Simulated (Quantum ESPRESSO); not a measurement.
# 1T-PdS2, 1 layer, stepped through biaxial strain, part 5 of 6

Wanted: a table for 1T-PdS2, 1 layer against biaxial strain, and what can be fitted to it.

Quantum ESPRESSO 7.5; plane-wave DFT, PBE, GBRV ultrasoft pseudopotentials.

So far. Step 6 (Bands along a path, -4 %): Along this path the valence top lies at Γ and the conduction bottom between K and Γ. Step 7 (Relaxing the ions, -3 %): The relaxation lowers the energy by 15 meV an atom.

## Step 9: Relaxing the ions, 3 %

Input file m7.relax.in:

```
&control
  prefix = 'm7.relax'
  outdir = './out'
  pseudo_dir = './pseudo'
  nstep = 40
  forc_conv_thr = 0.0003
  calculation = 'relax'
  tstress = .true.
/
&system
  ibrav = 0
  nat = 3
  ntyp = 2
  ecutwfc = 50
  ecutrho = 250
  occupations = 'smearing'
  smearing = 'fd'
  degauss = 0.002
/
&electrons
  conv_thr = 1e-09
  mixing_beta = 0.4
  electron_maxstep = 120
  mixing_mode = 'plain'
/
&ions
/
ATOMIC_SPECIES
  S   32.0600  s_pbe_v1.4.uspp.F.UPF
  Pd  106.4200  pd_pbe_v1.4.uspp.F.UPF
CELL_PARAMETERS angstrom
  3.66233170138000 0.00000000000000 0.00000000000000
  -1.83116585069000 3.17167229058000 0.00000000000000
  0.00000000000000 0.00000000000000 17.17826322300000
ATOMIC_POSITIONS crystal
  S   0.666666666700 0.333333333300 0.427535178500
  Pd  0.000000000000 0.000000000000 0.500000000000
  S   0.333333333300 0.666666666700 0.572464821500
K_POINTS automatic
  12 12 1 0 0 0
```

The run is started by

```console
> OMP_NUM_THREADS=1 mpirun -n 4 pw.x -nk 4 -in m7.relax.in > m7.relax.out
```

Output:

```text
[banner, memory and clock lines left out]
Program PWSCF v.7.5 starts
[...]
Message from routine setup:
[...]
number of electrons       =        28.00
     number of Kohn-Sham states=           18
     kinetic-energy cutoff     =      50.0000  Ry
     charge density cutoff     =     250.0000  Ry
[...]
number of k points=    19  Fermi-Dirac smearing, width (Ry)=  0.0020
[...]
Dense  grid:    89773 G-vectors     FFT dimensions: (  36,  36, 180)
[...]
negative rho (up, down):  7.999E-02 0.000E+00
     Starting wfcs are   20 randomized atomic wfcs
[...]
negative rho (up, down):  7.810E-02 0.000E+00
[...]
estimated scf accuracy    <       3.81798268 Ry
[...]
negative rho (up, down):  8.045E-02 0.000E+00
[...]
estimated scf accuracy    <       3.63232658 Ry
[...]
negative rho (up, down):  8.134E-02 0.000E+00
[...]
estimated scf accuracy    <       0.14159541 Ry
[...]
negative rho (up, down):  8.194E-02 0.000E+00
[...]
estimated scf accuracy    <       0.03425363 Ry
[...]
negative rho (up, down):  8.242E-02 0.000E+00
[...]
estimated scf accuracy    <       0.00877378 Ry
[...]
negative rho (up, down):  8.256E-02 0.000E+00
[...]
estimated scf accuracy    <       0.00039395 Ry
[...]
negative rho (up, down):  8.256E-02 0.000E+00
[...]
estimated scf accuracy    <       0.00008355 Ry
[...]
negative rho (up, down):  8.260E-02 0.000E+00
[...]
estimated scf accuracy    <       0.00011722 Ry
[...]
negative rho (up, down):  8.260E-02 0.000E+00
[...]
estimated scf accuracy    <       0.00002694 Ry
[...]
negative rho (up, down):  8.260E-02 0.000E+00
[...]
estimated scf accuracy    <       0.00000065 Ry
[...]
negative rho (up, down):  8.260E-02 0.000E+00
[...]
estimated scf accuracy    <       0.00000029 Ry
[...]
negative rho (up, down):  8.260E-02 0.000E+00
[...]
estimated scf accuracy    <       0.00000002 Ry
[...]
negative rho (up, down):  8.260E-02 0.000E+00
[...]
the Fermi energy is    -1.6494 ev
!    total energy              =    -246.92754823 Ry
     estimated scf accuracy    <          7.9E-10 Ry
     smearing contrib. (-TS)   =      -0.00000000 Ry
     internal energy E=F+TS    =    -246.92754823 Ry
[...]
one-electron contribution =    -924.94963313 Ry
     hartree contribution      =     466.31955687 Ry
     xc contribution           =     -47.94860008 Ry
     ewald contribution        =     259.65112812 Ry
     convergence has been achieved in  13 iterations
     negative rho (up, down):  8.260E-02 0.000E+00
[...]
Total force =     0.030422     Total SCF correction =     0.000073
[...]
negative rho (up, down):  8.260E-02 0.000E+00
[...]
negative rho (up, down):  8.259E-02 0.000E+00
[...]
negative rho (up, down):  8.261E-02 0.000E+00
[...]
estimated scf accuracy    <       0.00001429 Ry
[...]
negative rho (up, down):  8.261E-02 0.000E+00
[...]
estimated scf accuracy    <       0.00001196 Ry
[...]
negative rho (up, down):  8.263E-02 0.000E+00
[...]
estimated scf accuracy    <       0.00000206 Ry
[...]
negative rho (up, down):  8.263E-02 0.000E+00
[...]
estimated scf accuracy    <       0.00000009 Ry
[...]
negative rho (up, down):  8.263E-02 0.000E+00
[...]
estimated scf accuracy    <       0.00000002 Ry
[...]
negative rho (up, down):  8.263E-02 0.000E+00
[...]
the Fermi energy is    -1.6444 ev
!    total energy              =    -246.92839067 Ry
     estimated scf accuracy    <          7.5E-10 Ry
     smearing contrib. (-TS)   =      -0.00000000 Ry
     internal energy E=F+TS    =    -246.92839067 Ry
[...]
one-electron contribution =    -927.19520766 Ry
     hartree contribution      =     467.43017412 Ry
     xc contribution           =     -47.95964364 Ry
     ewald contribution        =     260.79628651 Ry
     convergence has been achieved in   6 iterations
     negative rho (up, down):  8.263E-02 0.000E+00
[...]
Total force =     0.024922     Total SCF correction =     0.000056
[...]
negative rho (up, down):  8.263E-02 0.000E+00
[...]
WARNING: bfgs curvature condition failed, Theta= 0.977
[...]
negative rho (up, down):  8.263E-02 0.000E+00
[...]
negative rho (up, down):  8.264E-02 0.000E+00
[...]
estimated scf accuracy    <       0.00001722 Ry
[...]
negative rho (up, down):  8.265E-02 0.000E+00
[...]
estimated scf accuracy    <       0.00001391 Ry
[...]
negative rho (up, down):  8.267E-02 0.000E+00
[...]
estimated scf accuracy    <       0.00000251 Ry
[...]
negative rho (up, down):  8.267E-02 0.000E+00
[...]
estimated scf accuracy    <       0.00000011 Ry
[...]
negative rho (up, down):  8.267E-02 0.000E+00
[...]
estimated scf accuracy    <       0.00000002 Ry
[...]
negative rho (up, down):  8.267E-02 0.000E+00
[...]
estimated scf accuracy    <          8.6E-10 Ry
[...]
negative rho (up, down):  8.267E-02 0.000E+00
[...]
estimated scf accuracy    <          4.0E-10 Ry
[...]
negative rho (up, down):  8.267E-02 0.000E+00
[...]
the Fermi energy is    -1.6236 ev
!    total energy              =    -246.92912162 Ry
     estimated scf accuracy    <          5.0E-11 Ry
     smearing contrib. (-TS)   =      -0.00000000 Ry
     internal energy E=F+TS    =    -246.92912162 Ry
[...]
one-electron contribution =    -929.65882558 Ry
     hartree contribution      =     468.64823835 Ry
     xc contribution           =     -47.97188052 Ry
     ewald contribution        =     262.05334613 Ry
     convergence has been achieved in   8 iterations
     negative rho (up, down):  8.267E-02 0.000E+00
[...]
Total force =     0.018730     Total SCF correction =     0.000017
[...]
negative rho (up, down):  8.267E-02 0.000E+00
[...]
negative rho (up, down):  8.267E-02 0.000E+00
[...]
negative rho (up, down):  8.269E-02 0.000E+00
[...]
estimated scf accuracy    <       0.00003709 Ry
[...]
negative rho (up, down):  8.270E-02 0.000E+00
[...]
estimated scf accuracy    <       0.00002571 Ry
[...]
negative rho (up, down):  8.273E-02 0.000E+00
[...]
estimated scf accuracy    <       0.00000595 Ry
[...]
negative rho (up, down):  8.273E-02 0.000E+00
[...]
estimated scf accuracy    <       0.00000021 Ry
[...]
negative rho (up, down):  8.273E-02 0.000E+00
[...]
estimated scf accuracy    <       0.00000005 Ry
[...]
negative rho (up, down):  8.273E-02 0.000E+00
[...]
estimated scf accuracy    <          1.5E-09 Ry
[...]
negative rho (up, down):  8.273E-02 0.000E+00
[...]
estimated scf accuracy    <          3.8E-10 Ry
[...]
negative rho (up, down):  8.273E-02 0.000E+00
[...]
the Fermi energy is    -1.5945 ev
!    total energy              =    -246.92982305 Ry
     estimated scf accuracy    <          4.4E-11 Ry
     smearing contrib. (-TS)   =      -0.00000000 Ry
     internal energy E=F+TS    =    -246.92982305 Ry
[...]
one-electron contribution =    -933.34282568 Ry
     hartree contribution      =     470.47001160 Ry
     xc contribution           =     -47.99053844 Ry
     ewald contribution        =     263.93352948 Ry
     convergence has been achieved in   8 iterations
     negative rho (up, down):  8.273E-02 0.000E+00
[...]
Total force =     0.009164     Total SCF correction =     0.000005
[...]
negative rho (up, down):  8.273E-02 0.000E+00
[...]
negative rho (up, down):  8.273E-02 0.000E+00
[...]
negative rho (up, down):  8.275E-02 0.000E+00
[...]
estimated scf accuracy    <       0.00003359 Ry
[...]
negative rho (up, down):  8.276E-02 0.000E+00
[...]
estimated scf accuracy    <       0.00002182 Ry
[...]
negative rho (up, down):  8.278E-02 0.000E+00
[...]
estimated scf accuracy    <       0.00000553 Ry
[...]
negative rho (up, down):  8.279E-02 0.000E+00
[...]
estimated scf accuracy    <       0.00000019 Ry
[...]
negative rho (up, down):  8.279E-02 0.000E+00
[...]
estimated scf accuracy    <       0.00000005 Ry
[...]
negative rho (up, down):  8.279E-02 0.000E+00
[...]
estimated scf accuracy    <          1.4E-09 Ry
[...]
negative rho (up, down):  8.279E-02 0.000E+00
[...]
estimated scf accuracy    <          3.3E-10 Ry
[...]
negative rho (up, down):  8.279E-02 0.000E+00
[...]
the Fermi energy is    -1.5694 ev
!    total energy              =    -246.93003847 Ry
     estimated scf accuracy    <          2.1E-11 Ry
     smearing contrib. (-TS)   =      -0.00000000 Ry
     internal energy E=F+TS    =    -246.93003847 Ry
[...]
one-electron contribution =    -936.85795250 Ry
     hartree contribution      =     472.20817044 Ry
     xc contribution           =     -48.00870263 Ry
     ewald contribution        =     265.72844622 Ry
     convergence has been achieved in   8 iterations
     negative rho (up, down):  8.279E-02 0.000E+00
[...]
Total force =     0.000244     Total SCF correction =     0.000000
[...]
negative rho (up, down):  8.279E-02 0.000E+00
[...]
negative rho (up, down):  8.279E-02 0.000E+00
[...]
negative rho (up, down):  8.279E-02 0.000E+00
[...]
estimated scf accuracy    <       0.00000003 Ry
[...]
negative rho (up, down):  8.279E-02 0.000E+00
[...]
estimated scf accuracy    <       0.00000002 Ry
[...]
negative rho (up, down):  8.279E-02 0.000E+00
[...]
estimated scf accuracy    <          3.4E-09 Ry
[...]
negative rho (up, down):  8.279E-02 0.000E+00
[...]
estimated scf accuracy    <          1.6E-10 Ry
[...]
negative rho (up, down):  8.279E-02 0.000E+00
[...]
estimated scf accuracy    <          3.1E-11 Ry
[...]
negative rho (up, down):  8.279E-02 0.000E+00
[...]
the Fermi energy is    -1.5700 ev
!    total energy              =    -246.93003860 Ry
     estimated scf accuracy    <          1.3E-12 Ry
     smearing contrib. (-TS)   =      -0.00000000 Ry
     internal energy E=F+TS    =    -246.93003860 Ry
[...]
one-electron contribution =    -936.76699604 Ry
     hartree contribution      =     472.16320031 Ry
     xc contribution           =     -48.00822827 Ry
     ewald contribution        =     265.68198539 Ry
     convergence has been achieved in   6 iterations
     negative rho (up, down):  8.279E-02 0.000E+00
[...]
Total force =     0.000004     Total SCF correction =     0.000002
[...]
negative rho (up, down):  8.279E-02 0.000E+00
[...]
```

Elapsed: 95 s, on 4 MPI ranks of Arm Neoverse V1, shared host; peak memory 0.66 GiB; 6.3 min of CPU time.

Relaxation path:

```
step  energy less that of the first step (eV)  largest force (eV/Å)
   1                                   0.0000                0.5531
   2                                  -0.0115                0.4531
   3                                  -0.0214                0.3405
   4                                  -0.0309                0.1666
   5                                  -0.0339                0.0044
   6                                  -0.0339                0.0001
```

The atoms that moved most (Å):

```
atom     dx     dy      dz  length
  S1  0.000  0.000   0.060   0.060
  S3  0.000  0.000  -0.060   0.060
```

Final coordinates:

```xyz
3
Lattice="3.6623 0.0000 0.0000 -1.8312 3.1717 0.0000 0.0000 0.0000 17.1783" Properties=species:S:1:pos:R:3
S     1.8312    1.0572    7.4045
Pd    0.0000    0.0000    8.5891
S     0.0000    2.1144    9.7737
```

The relaxation lowers the energy by 11 meV an atom.

Read from the output:

* free energy: -3359.6543 eV
* Fermi energy: -1.57 eV

## Step 10: SCF with pw.x, 3 %

Input file m7.scf.in:

```
&control
  prefix = 'm7.scf'
  outdir = './out'
  pseudo_dir = './pseudo'
  calculation = 'scf'
  tprnfor = .true.
/
&system
  ibrav = 0
  nat = 3
  ntyp = 2
  ecutwfc = 40
  ecutrho = 200
  occupations = 'smearing'
  smearing = 'fd'
  degauss = 0.002
  nbnd = 18
/
&electrons
  conv_thr = 1e-09
  mixing_beta = 0.4
  electron_maxstep = 120
  mixing_mode = 'plain'
/
ATOMIC_SPECIES
  S   32.0600  s_pbe_v1.4.uspp.F.UPF
  Pd  106.4200  pd_pbe_v1.4.uspp.F.UPF
CELL_PARAMETERS angstrom
  3.66233170138000 0.00000000000000 0.00000000000000
  -1.83116585069000 3.17167229058000 0.00000000000000
  0.00000000000000 0.00000000000000 17.17826322300000
ATOMIC_POSITIONS crystal
  S   0.666666666700 0.333333333300 0.431040619100
  Pd  0.000000000000 0.000000000000 0.500000000000
  S   0.333333333300 0.666666666700 0.568959380900
K_POINTS automatic
  12 12 1 0 0 0
```

The run is started by

```console
> OMP_NUM_THREADS=1 mpirun -n 4 pw.x -nk 4 -in m7.scf.in > m7.scf.out
```

Output:

```text
[banner, memory and clock lines left out]
Program PWSCF v.7.5 starts
[...]
Message from routine setup:
[...]
number of electrons       =        28.00
     number of Kohn-Sham states=           18
     kinetic-energy cutoff     =      40.0000  Ry
     charge density cutoff     =     200.0000  Ry
[...]
number of k points=    19  Fermi-Dirac smearing, width (Ry)=  0.0020
[...]
Dense  grid:    64383 G-vectors     FFT dimensions: (  32,  32, 150)
[...]
negative rho (up, down):  7.968E-02 0.000E+00
     Starting wfcs are   20 randomized atomic wfcs
[...]
negative rho (up, down):  7.912E-02 0.000E+00
[...]
estimated scf accuracy    <       3.75476899 Ry
[...]
negative rho (up, down):  8.104E-02 0.000E+00
[...]
estimated scf accuracy    <       3.36095931 Ry
[...]
negative rho (up, down):  8.192E-02 0.000E+00
[...]
estimated scf accuracy    <       0.11648882 Ry
[...]
negative rho (up, down):  8.267E-02 0.000E+00
[...]
estimated scf accuracy    <       0.02543244 Ry
[...]
negative rho (up, down):  8.331E-02 0.000E+00
[...]
estimated scf accuracy    <       0.00714443 Ry
[...]
negative rho (up, down):  8.346E-02 0.000E+00
[...]
estimated scf accuracy    <       0.00045038 Ry
[...]
negative rho (up, down):  8.345E-02 0.000E+00
[...]
estimated scf accuracy    <       0.00006740 Ry
[...]
negative rho (up, down):  8.350E-02 0.000E+00
[...]
estimated scf accuracy    <       0.00008560 Ry
[...]
negative rho (up, down):  8.350E-02 0.000E+00
[...]
estimated scf accuracy    <       0.00001141 Ry
[...]
negative rho (up, down):  8.351E-02 0.000E+00
[...]
estimated scf accuracy    <       0.00000010 Ry
[...]
negative rho (up, down):  8.351E-02 0.000E+00
[...]
estimated scf accuracy    <       0.00000025 Ry
[...]
negative rho (up, down):  8.351E-02 0.000E+00
[...]
estimated scf accuracy    <          8.0E-09 Ry
[...]
negative rho (up, down):  8.351E-02 0.000E+00
[...]
estimated scf accuracy    <          1.4E-09 Ry
[...]
negative rho (up, down):  8.351E-02 0.000E+00
[...]
the Fermi energy is    -1.5706 ev
!    total energy              =    -246.92938271 Ry
     estimated scf accuracy    <          9.9E-12 Ry
     smearing contrib. (-TS)   =      -0.00000000 Ry
     internal energy E=F+TS    =    -246.92938271 Ry
[...]
one-electron contribution =    -936.76550475 Ry
     hartree contribution      =     472.16191574 Ry
     xc contribution           =     -48.00777907 Ry
     ewald contribution        =     265.68198538 Ry
     convergence has been achieved in  14 iterations
     negative rho (up, down):  8.351E-02 0.000E+00
[...]
Total force =     0.000108     Total SCF correction =     0.000005
[...]
```

Wall time 20 s (4 MPI ranks); peak memory 0.51 GiB.

This step gave:

```
free energy                          : -3359.6454 eV
Fermi energy                         : -1.571 eV
valence top, on the run's zero       : -2.099 eV
conduction bottom, on the run's zero : -1.063 eV
gap by band count                    : 1.036 eV
```

(Part 5 of 6 ends here.)

[Logs are printed without paths, hosts, clocks, repeated set-up lines and the standing remarks that a program may print on its own settings, such as how far it seeks lower states.]

[Hosts, paths, dates, database ids (printed as entryN), source tags and the programs' standing remarks are cut or masked in the printed files.]

[Maps of the electrostatic potential energy from the unnamed code leave out the sawtooth potential of an applied field or a dipole correction, so their vacuum need not be flat; planar profiles and work functions include it.]
